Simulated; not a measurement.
# Thickness series of a HfB2/SiC/ZrB2 junction

How fast does the current through HfB2/SiC/ZrB2 fall with each added layer? The lower electrode is HfB2 AlB2(0001), the upper one ZrB2 AlB2(0001); the barrier is SiC zinc blende(111) (whole bilayers). In the first transport cell, after relaxation, the nearest pair of electrode and barrier is B–Si at 2.93 Å, along the normal, too long for a bond, at the lower face and B–Si at 2.77 Å, at a slant, too long for a bond, at the upper one. A gap without bonds adds to the barrier. All share a net of side 3.15 Å, which strains the lower electrode by +0.0 %, the upper one by -0.9 % and the barrier by +1.7 %, against typed lattice constants near PBE's. The first steps treat the bulk electrodes alone.

Main program and level: unnamed code; PBE DFT, plane waves, PAW files, in the first sound run; inputs show where later runs differ.

## Step 1: Set-up

Symmetry: P6/mmm, No. 191, hexagonal system. The conventional cell has a = 3.150 Å, b = 3.150 Å, c = 3.490 Å, α = 90.00°, β = 90.00°, γ = 120.00°. Nearest to Hf lie 12 B at 2.52 Å. B has 3 B at 1.82 Å and 6 Hf at 2.52 Å nearest. Farther neighbours are not listed.

## Step 2: The strained electrode, electrode HfB2 AlB2(0001)

The electrode is held to the junction's net and relaxed along the normal; its spacing is used for the ideal lead layers.

input.yaml reads:

```yaml
crystal:
  lattice:
    - [3.15, 0.0, 0.0]
    - [-1.575, 2.7279800219, 0.0]
    - [0.0, 0.0, 3.49]
  atoms:
    - { symbol: Hf, position: [0.0, 0.0, 0.0] }
    - { symbol: B, position: [0.3333333333, 0.6666666667, 0.5] }
    - { symbol: B, position: [0.6666666667, 0.3333333333, 0.5] }
kpoints:
  mp_grid: { grid: [12, 12, 9] }
scf:
  occupations: { method: fermi_dirac, width: 0.1 }
  max_iter: 150
hamiltonian:
  xc: pbe
relax:
  f_tol: 0.01
  max_steps: 40
  cell: { fix: [a, b, angles] }
```

Started as:

```sh
$ dft run input.yaml --threads 4 --pin off --max-ram 10240MiB --backend cpu --events-out ev --progress --plain --runs-dir out
```

Numbers of over 12 decimals in the logs are rounded to 6 here.

Output:

```text
Engine: dft, aarch64-unknown-linux-gnu
Pseudopotentials: kind: paw
Pseudopotential: Hf, paw, valence charge 26, recommended cutoff 420 eV (normal), Hf.paw
Pseudopotential: B, paw, valence charge 3, recommended cutoff 420 eV (normal), B.paw
Functional definition: PBE
  parameter kappa = 0.804
  parameter beta = 0.066725
  exchange = pbe_x(kappa = kappa, mu = beta*pi^2/3)
  correlation = pbe_c(beta = beta)
Crystal: 3 atoms, lattice volume = 29.990 Å³
Basis set: ecut = 420 eV, 563 PW (Γ), exchange–correlation on 48×48×48 points (8 copies of the dense FFT grid, shifted against one another)
Bands: 20, of which v1, the nominal top of the filled ones, is band 16 counted from 1 (15 counted from 0)
Symmetry: 24 space group operations
Space group: P6/mmm (ITA 191), of the structure as read, at distance tolerance 3.1e-5 Å
k-points: 95 of 1296
Non-local potential: Hf, projectors of the file, l = 0: 3, l = 1: 2, l = 2: 2, l = 3: 3
Non-local potential: B, projectors of the file, l = 0: 2, l = 1: 2, l = 2: 1
PAW form: soft (Blöchl's): semilocal exchange-correlation on the pseudo side does not see the compensation charge
PAW one-centre angular grid: Hf, 590 points (default); XC on 64 Gauss nodes
PAW one-centre angular grid: B, 110 points (default); XC on 64 Gauss nodes
Initial density: superposition of atomic densities (neutral atoms: chi_scale 0, normalization atom), corrected by the library's trained network
Initial wavefunctions: pseudopotential atomic-orbital guess
Functional: x = pbe(κ = 0.804, μ = 0.219515), c = pbe(β = 0.066725)
SCF iter   1: F=—  HF=-16036.221709 eV  |F-HF|=—  |Δ(HF+E_count)|=         —  Δρ=1.76e-3  dr2=1.39e-3  ethr=1.77e-3  ⟨swp⟩=4.0  Hψ=7370  notcnv=0
preconditioner: auto → none  [metal: Δε(μ)=0.162 eV  Ē_g=17.427 eV  σ=0.100 eV  W_gap=0.38  n_scr=8 (ndim 8)  ℏωp=37.1 eV  f_vac=0.000  D(μ)=0.22/eV (n_scr^D=0)  sad-step TF]
SCF iter   2: F=—  HF=-16036.221406 eV  |F-HF|=—  |Δ(HF+E_count)|=   3.03e-4  Δρ=1.02e-3  dr2=5.61e-4  ethr=4.34e-6  ⟨swp⟩=2.0  Hψ=3290  notcnv=0
SCF iter   3: F=—  HF=-16036.221294 eV  |F-HF|=—  |Δ(HF+E_count)|=   1.11e-4  Δρ=5.23e-4  dr2=1.31e-4  ethr=1.75e-6  ⟨swp⟩=2.0  Hψ=3039  notcnv=0
SCF iter   4: F=—  HF=-16036.221222 eV  |F-HF|=—  |Δ(HF+E_count)|=   7.20e-5  Δρ=6.53e-5  dr2=1.52e-6  ethr=4.10e-7  ⟨swp⟩=2.0  Hψ=3424  notcnv=0
SCF iter   5: F=—  HF=-16036.221241 eV  |F-HF|=—  |Δ(HF+E_count)|=   1.85e-5  Δρ=1.65e-5  dr2=5.39e-8  ethr=4.76e-9  ⟨swp⟩=2.0  Hψ=3074  notcnv=0
SCF iter   6: F=-16036.221241 eV  HF=-16036.221241 eV  |F-HF|=3.99e-9  |Δ(HF+E_count)|=   6.04e-9  Δρ=4.04e-6  dr2=5.33e-9  ethr=1.68e-10  ⟨swp⟩=2.7  Hψ=7256  notcnv=0
SCF 1 converged in 6 iterations: F = -16036.221241 eV  dr2 = 5.33e-9
  greatest PAW one-centre occupation: 0.998 electrons in one spin orbital (limit 2), on the Hf atom at site 0 (counted from 0), in its partial waves of l = 0
relax step   1: F+E_penalty+E_count = -16036.22124090 eV  Δ(F+E_penalty+E_count) = +0.000e0 eV  max|allowed force component| = 3.701e-17 eV/Å  Δτ_max = 0.0000 Å  P = -0.962 GPa  Ω = 29.990 Å³  fix = [a, b, alpha, beta, gamma]  reactions: a -1.139, b -1.139 GPa  (6 SCF iters, dr2 threshold 1.00e-7 eV, accepted)
Crystal: 3 atoms, lattice volume = 29.918 Å³
Initial density: handed on by an earlier stage of this run
Initial wavefunctions: those handed on with the density
iter 1 solved again at ethr=7.42e-8 eV; its pass at ethr=3.10e-3 eV (dr2=2.37e-5 eV) is discarded
SCF iter   1: F=—  HF=-16036.221343 eV  |F-HF|=—  |Δ(HF+E_count)|=         —  Δρ=2.69e-4  dr2=2.70e-5  ethr=7.42e-8  ⟨swp⟩=2.2  Hψ=10232  notcnv=0
preconditioner: auto → none  [metal: Δε(μ)=0.164 eV  Ē_g=17.439 eV  σ=0.100 eV  W_gap=0.38  n_scr=8 (ndim 8)  ℏωp=37.2 eV  f_vac=0.000  D(μ)=0.22/eV (n_scr^D=0)]
SCF iter   2: F=—  HF=-16036.221354 eV  |F-HF|=—  |Δ(HF+E_count)|=   1.12e-5  Δρ=1.16e-4  dr2=4.49e-6  ethr=7.42e-8  ⟨swp⟩=2.0  Hψ=3391  notcnv=0
SCF iter   3: F=—  HF=-16036.221352 eV  |F-HF|=—  |Δ(HF+E_count)|=   1.24e-6  Δρ=5.71e-5  dr2=4.43e-7  ethr=1.40e-8  ⟨swp⟩=2.0  Hψ=3050  notcnv=0
SCF iter   4: F=-16036.221352 eV  HF=-16036.221352 eV  |F-HF|=2.66e-8  |Δ(HF+E_count)|=   1.42e-8  Δρ=2.00e-5  dr2=6.04e-8  ethr=9.37e-10  ⟨swp⟩=4.2  Hψ=6925  notcnv=0
SCF 2 converged in 4 iterations: F = -16036.221352 eV  dr2 = 6.04e-8
relax step   2: F+E_penalty+E_count = -16036.22135243 eV  Δ(F+E_penalty+E_count) = -1.115e-4 eV  max|allowed force component| = 3.701e-16 eV/Å  Δτ_max = 0.0000 Å  P = -0.414 GPa  Ω = 29.918 Å³  energy of the carried Pulay correction = +8.008e-5 eV  fix = [a, b, alpha, beta, gamma]  reactions: a -0.855, b -0.855 GPa  (4 SCF iters, dr2 threshold 3.00e-7 eV, accepted)
Crystal: 3 atoms, lattice volume = 29.949 Å³
iter 1 solved again at ethr=1.18e-8 eV; its pass at ethr=3.10e-3 eV (dr2=3.78e-6 eV) is discarded
SCF iter   1: F=—  HF=-16036.221347 eV  |F-HF|=—  |Δ(HF+E_count)|=         —  Δρ=1.04e-4  dr2=4.42e-6  ethr=1.18e-8  ⟨swp⟩=2.3  Hψ=10283  notcnv=0
preconditioner: auto → none  [metal: Δε(μ)=0.161 eV  Ē_g=17.440 eV  σ=0.100 eV  W_gap=0.38  n_scr=8 (ndim 8)  ℏωp=37.2 eV  f_vac=0.000  D(μ)=0.22/eV (n_scr^D=0)]
SCF iter   2: F=—  HF=-16036.221364 eV  |F-HF|=—  |Δ(HF+E_count)|=   1.68e-5  Δρ=4.44e-5  dr2=7.76e-7  ethr=1.18e-8  ⟨swp⟩=2.0  Hψ=3425  notcnv=0
SCF iter   3: F=-16036.221363 eV  HF=-16036.221363 eV  |F-HF|=3.07e-8  |Δ(HF+E_count)|=   2.58e-7  Δρ=2.12e-5  dr2=6.51e-8  ethr=9.37e-10  ⟨swp⟩=4.3  Hψ=6900  notcnv=0
SCF 3 converged in 3 iterations: F = -16036.221363 eV  dr2 = 6.51e-8
relax step   3: F+E_penalty+E_count = -16036.22136332 eV  Δ(F+E_penalty+E_count) = -1.088e-5 eV  max|allowed force component| = 3.793e-16 eV/Å  Δτ_max = 0.0000 Å  P = -0.653 GPa  Ω = 29.949 Å³  energy of the carried Pulay correction = +4.516e-5 eV  fix = [a, b, alpha, beta, gamma]  reactions: a -0.979, b -0.979 GPa  (3 SCF iters, dr2 threshold 3.00e-7 eV, accepted)
Initial wavefunctions: pseudopotential atomic-orbital guess (no wavefunctions were taken with the density)
iter 1 solved again at ethr=5.59e-9 eV; its pass at ethr=3.10e-3 eV (dr2=1.79e-6 eV) is discarded
SCF iter   1: F=—  HF=-16036.221296 eV  |F-HF|=—  |Δ(HF+E_count)|=         —  Δρ=2.13e-5  dr2=6.59e-8  ethr=5.59e-9  ⟨swp⟩=3.7  Hψ=13517  notcnv=0
preconditioner: auto → none  [metal: Δε(μ)=0.161 eV  Ē_g=17.439 eV  σ=0.100 eV  W_gap=0.38  n_scr=8 (ndim 8)  ℏωp=37.2 eV  f_vac=0.000  D(μ)=0.22/eV (n_scr^D=0)]
SCF iter   2: F=—  HF=-16036.221314 eV  |F-HF|=—  |Δ(HF+E_count)|=   1.81e-5  Δρ=1.00e-5  dr2=1.81e-8  ethr=2.06e-10  ⟨swp⟩=2.0  Hψ=3423  notcnv=0
SCF iter   3: F=—  HF=-16036.221314 eV  |F-HF|=—  |Δ(HF+E_count)|=  9.30e-10  Δρ=4.48e-6  dr2=3.75e-9  ethr=5.65e-11  ⟨swp⟩=2.0  Hψ=3214  notcnv=0
SCF iter   4: F=—  HF=-16036.221314 eV  |F-HF|=—  |Δ(HF+E_count)|=  6.97e-10  Δρ=7.26e-7  dr2=6.46e-11  ethr=1.17e-11  ⟨swp⟩=2.0  Hψ=3422  notcnv=0
SCF iter   5: F=-16036.221314 eV  HF=-16036.221314 eV  |F-HF|=2.18e-11  |Δ(HF+E_count)|=  2.91e-11  Δρ=2.39e-7  dr2=1.70e-11  ethr=1.00e-12  ⟨swp⟩=5.6  Hψ=8846  notcnv=0
SCF 4 converged in 5 iterations: F = -16036.221314 eV  dr2 = 1.70e-11
relax step   4: F+E_penalty+E_count = -16036.22131426 eV  Δ(F+E_penalty+E_count) = +4.906e-5 eV  max|allowed force component| = 3.793e-16 eV/Å  Δτ_max = 0.0000 Å  P = -0.655 GPa  Ω = 29.949 Å³  fix = [a, b, alpha, beta, gamma]  reactions: a -0.980, b -0.980 GPa  stress off target by 4.36e-3 GPa on what of the cell is left free  SCF on the basis re-selected at this cell (its energy is not comparable with the rows above)  (5 SCF iters)
basis re-selected at this cell: Δ(F+E_penalty+E_count) = +4.906e-5 eV, ΔP = -0.002 GPa vs the last step (what re-selecting the basis moved, of the pressure what is left beyond the Pulay correction that the steps carried, after the strain that the cell walked since its last selection, with what the two solves' SCF thresholds leave and, on support functions, any second-order correction that the steps lacked; it is no m [...]
SCF converged after 5 iterations
Free energy (F): -16036.221314 eV
Harris-Foulkes:  -16036.221314 eV  (|F-HF|=2.18e-11)
Internal energy: -16036.213710 eV  (E = F + TS)
E sigma→0 (E₀):  -16036.217512 eV
Entropy (-TS):   -0.007604 eV (-2.535 meV/atom)
Fermi energy:    20.422213 eV
--- Per-component energies (eV) ---
  E_band       = 122.994205
  E_kinetic    = 525.165461
  E_local      = -5295.998200  (includes V_loc(G=0)·N_el)
  E_nonlocal   = -1221.922815
  E_hartree    = 2522.548950
  E_xc         = -366.763995
  E_vxc        = -345.976589  (∫ρ·V_xc dr)
  E_paw        = -7085.296741  (= ΣΔE_a)
  E_vpaw       = 1416.628502  (= ΣTr[D̂ρ^β])
  E_aug_tail   = -0.000007  (compensation charges beyond the density's cutoff)
  E_ewald      = -5113.946363
  E_smearing   = -0.007604  (= −TS)
  E_closure    = -0.000000  (closes the sum)
  Σ components = -16036.221314   (vs F -16036.221314, Δ=0.00e0)
--- Forces (eV/Å), atoms counted from 1 ---
  atom   1  Hf     0.00000000     0.00000000     0.00000000
  atom   2  B     -0.00000000    -0.00000000    -0.00000000
  atom   3  B      0.00000000     0.00000000     0.00000000
  max |Σ_I F_I| component: 3.70e-17 eV/Å
--- Stress (GPa, compression-positive) ---
       -0.980466      -0.000000       0.000000
       -0.000000      -0.980466       0.000000
        0.000000       0.000000      -0.004362
  P = ⅓ Tr σ = -0.6551 GPa (-6.551 kbar)
--- Relaxed structure (3 steps of the walk, 3 accepted, 1 SCFs on fresh bases) ---
  F+E_penalty+E_count = -16036.22131426 eV   max|allowed force component| = 3.793e-16 eV/Å   (the final SCF, on the basis selected at the relaxed cell)
  cell:  # Å, volume = 29.9495 Å³
    - [3.150000, 0, 0]
    - [-1.575000, 2.727980, 0]
    - [0, 0, 3.485281]
  atoms:
    - { symbol: Hf, position: [0, 0, 0] }
    - { symbol: B, position: [0.333333, 0.666667, 0.500000] }
    - { symbol: B, position: [0.666667, 0.333333, 0.500000] }
```

Run time: 4.7 s. Hardware: 4 threads of Arm Neoverse N1, shared host; peak memory 0.37 GiB.

The steps of the relaxation:

```tsv
step	energy less that of the first step (eV)	largest force component (eV/Å)	pressure (GPa)	volume (Å³)
1	0.0000	0.0000	-0.96	29.99
2	-0.0001	0.0000	-0.41	29.92
3	-0.0001	0.0000	-0.65	29.95
4*	-0.0001	0.0000	-0.66	29.95
```

Relaxation steps marked * repeat the geometry before them on a plane-wave basis chosen anew for their cell, so energy and pressure can jump there.

Forces are held to the 24 operations that the run works with; a distortion that breaks them can't arise in this run.

```tsv
conventional cell, symmetrised	before	after	change
a (Å)	3.150	3.150	-0.0 %
b (Å)	3.150	3.150	-0.0 %
c (Å)	3.490	3.485	-0.1 %
volume (Å³/atom)	10.00	9.98	-0.1 %
```

Final coordinates:

```xyz
3
Lattice="3.1500 0.0000 0.0000 -1.5750 2.7280 0.0000 0.0000 0.0000 3.4853" Properties=species:S:1:pos:R:3 pbc="T T T"
Hf    0.0000    0.0000    0.0000
B     0.0000    1.8187    1.7426
B     1.5750    0.9093    1.7426
```

Numbers from this step:

```
free energy  : -16036.2213 eV
Fermi energy : 20.42 eV
pressure     : -0.6551 GPa
```

## Step 3: The strained electrode, electrode ZrB2 AlB2(0001)

System of this step: ZrB2. It takes space group P6/mmm (No. 191, hexagonal). Conventional cell: a = 3.150 Å, b = 3.150 Å, c = 3.573 Å, α = 90.00°, β = 90.00°, γ = 120.00°. Zr has 12 B at 2.55 Å nearest. Nearest to B lie 3 B at 1.82 Å and 6 Zr at 2.55 Å. Farther neighbours are not listed.

The electrode is held to the junction's net and relaxed along the normal; its spacing is used for the ideal lead layers.

input.yaml, the sections that differ from step 2:

```yaml
crystal:
  lattice:
    - [3.15, 0.0, 0.0]
    - [-1.575, 2.7279800219, 0.0]
    - [0.0, 0.0, 3.5734433962]
  atoms:
    - { symbol: Zr, position: [0.0, 0.0, 0.0] }
    - { symbol: B, position: [0.3333333333, 0.6666666667, 0.5] }
    - { symbol: B, position: [0.6666666667, 0.3333333333, 0.5] }
# kpoints, scf, hamiltonian, relax: as in step 2
```

Output:

```text
[...]
Crystal: 3 atoms, lattice volume = 30.707 Å³
Basis set: ecut = 420 eV, 563 PW (Γ), exchange–correlation on 48×48×48 points (8 copies of the dense FFT grid, shifted against one another)
Bands: 13, of which v1, the nominal top of the filled ones, is band 9 counted from 1 (8 counted from 0)
Symmetry: 24 space group operations
[...]
k-points: 95 of 1296
[...]
SCF iter   1: F=—  HF=-4498.722427 eV  |F-HF|=—  |Δ(HF+E_count)|=         —  Δρ=1.34e-3  dr2=3.43e-4  ethr=1.77e-3  ⟨swp⟩=4.8  Hψ=5999  notcnv=0
[...]
SCF iter   6: F=-4498.722463 eV  HF=-4498.722463 eV  |F-HF|=3.58e-8  |Δ(HF+E_count)|=   1.74e-7  Δρ=1.45e-5  dr2=4.56e-8  ethr=5.56e-10  ⟨swp⟩=2.8  Hψ=4642  notcnv=0
SCF 1 converged in 6 iterations: F = -4498.722463 eV  dr2 = 4.56e-8
[...]
relax step   1: F+E_penalty+E_count = -4498.72246342 eV  Δ(F+E_penalty+E_count) = +0.000e0 eV  max|allowed force component| = 1.480e-16 eV/Å  Δτ_max = 0.0000 Å  P = +1.357 GPa  Ω = 30.707 Å³  fix = [a, b, alpha, beta, gamma]  reactions: a +3.122, b +3.122 GPa  (6 SCF iters, dr2 threshold 1.00e-7 eV, accepted)
Crystal: 3 atoms, lattice volume = 30.421 Å³
[...]
SCF iter   6: F=-4498.723006 eV  HF=-4498.723006 eV  |F-HF|=1.82e-12  |Δ(HF+E_count)|=  3.37e-11  Δρ=1.00e-7  dr2=1.69e-12  ethr=1.00e-12  ⟨swp⟩=1.0  Hψ=3478  notcnv=0
SCF 2 converged in 6 iterations: F = -4498.723006 eV  dr2 = 1.69e-12
relax step   2: F+E_penalty+E_count = -4498.72300581 eV  Δ(F+E_penalty+E_count) = -5.424e-4 eV  max|allowed force component| = 3.084e-16 eV/Å  Δτ_max = 0.0000 Å  P = +3.532 GPa  Ω = 30.421 Å³  energy of the carried Pulay correction = +3.703e-4 eV  fix = [a, b, alpha, beta, gamma]  reactions: a +4.290, b +4.290 GPa  (6 SCF iters, dr2 threshold 3.00e-7 eV, accepted)
Crystal: 3 atoms, lattice volume = 30.559 Å³
[...]
SCF iter   6: F=-4498.723678 eV  HF=-4498.723678 eV  |F-HF|=0.00e0  |Δ(HF+E_count)|=  8.19e-12  Δρ=3.80e-8  dr2=3.17e-13  ethr=1.00e-12  ⟨swp⟩=1.0  Hψ=2850  notcnv=0
SCF 3 converged in 6 iterations: F = -4498.723678 eV  dr2 = 3.17e-13
relax step   3: F+E_penalty+E_count = -4498.72367815 eV  Δ(F+E_penalty+E_count) = -6.723e-4 eV  max|allowed force component| = 3.269e-16 eV/Å  Δτ_max = 0.0000 Å  P = +2.469 GPa  Ω = 30.559 Å³  energy of the carried Pulay correction = +1.917e-4 eV  fix = [a, b, alpha, beta, gamma]  reactions: a +3.717, b +3.717 GPa  (6 SCF iters, dr2 threshold 3.00e-7 eV, accepted)
[...]
SCF iter   8: F=-4498.723498 eV  HF=-4498.723498 eV  |F-HF|=9.09e-13  |Δ(HF+E_count)|=  9.09e-13  Δρ=1.56e-10  dr2=3.02e-18  ethr=1.00e-12  ⟨swp⟩=1.9  Hψ=3279  notcnv=0
SCF 4 converged in 8 iterations: F = -4498.723498 eV  dr2 = 3.02e-18
relax step   4: F+E_penalty+E_count = -4498.72349837 eV  Δ(F+E_penalty+E_count) = +1.798e-4 eV  max|allowed force component| = 3.824e-16 eV/Å  Δτ_max = 0.0000 Å  P = +2.463 GPa  Ω = 30.559 Å³  fix = [a, b, alpha, beta, gamma]  reactions: a +3.714, b +3.714 GPa  stress off target by 3.98e-2 GPa on what of the cell is left free  SCF on the basis re-selected at this cell (its energy is not comparable with the rows above)  (8 SCF iters)
[...]
SCF converged after 8 iterations
Free energy (F): -4498.723498 eV
[...]
Internal energy: -4498.715694 eV  (E = F + TS)
E sigma→0 (E₀):  -4498.719596 eV
Entropy (-TS):   -0.007804 eV (-2.601 meV/atom)
Fermi energy:    15.923626 eV
[...]
--- Stress (GPa, compression-positive) ---
        3.714002      -0.000000      -0.000000
       -0.000000       3.714002      -0.000000
       -0.000000      -0.000000      -0.039789
  P = ⅓ Tr σ = 2.4627 GPa (24.627 kbar)
--- Relaxed structure (3 steps of the walk, 3 accepted, 1 SCFs on fresh bases) ---
[...]
cell:  # Å, volume = 30.5586 Å³
    - [3.150000, 0, 0.0]
    - [-1.575000, 2.727980, 0.0]
    - [0.0, 0.0, 3.556168]
  atoms:
    - { symbol: Zr, position: [0, 0, 0.0] }
    - { symbol: B, position: [0.333333, 0.666667, 0.500000] }
    - { symbol: B, position: [0.666667, 0.333333, 0.500000] }
```

Wall time 4.2 s (4 threads); peak memory 0.35 GiB; 14 s of CPU time.

Step by step:

```tsv
step	energy less that of the first step (eV)	largest force component (eV/Å)	pressure (GPa)	volume (Å³)
1	0.0000	0.0000	1.36	30.71
2	-0.0005	0.0000	3.53	30.42
3	-0.0012	0.0000	2.47	30.56
4*	-0.0010	0.0000	2.46	30.56
```

Relaxation steps marked * repeat the geometry before them on a plane-wave basis chosen anew for their cell, so energy and pressure can jump there.

The run keeps the 24 symmetry operations that it works with, so distortions that break them were not tested.

```tsv
conventional cell, symmetrised	before	after	change
a (Å)	3.150	3.150	-0.0 %
b (Å)	3.150	3.150	-0.0 %
c (Å)	3.573	3.556	-0.5 %
volume (Å³/atom)	10.24	10.19	-0.5 %
```

Final coordinates:

```
Zr B
1.0
     3.15000    0.00000    0.00000
    -1.57500    2.72798    0.00000
     0.00000    0.00000    3.55617
Zr B
1 2
Direct
  0.00000 0.00000 0.00000
  0.33333 0.66667 0.50000
  0.66667 0.33333 0.50000
```

Numbers from this step:

* free energy: -4498.7235 eV
* Fermi energy: 15.92 eV
* pressure: 2.463 GPa

The cell shrank by 0.5 % in volume.

(Continued in part 2 of 6.)

[Logs are printed without paths, hosts, clocks, repeated set-up lines and the standing remarks that a program may print on its own settings, such as how far it seeks lower states.]

[Hosts, paths, dates, database ids (printed as entryN), source tags and the programs' standing remarks are cut or masked in the printed files.]
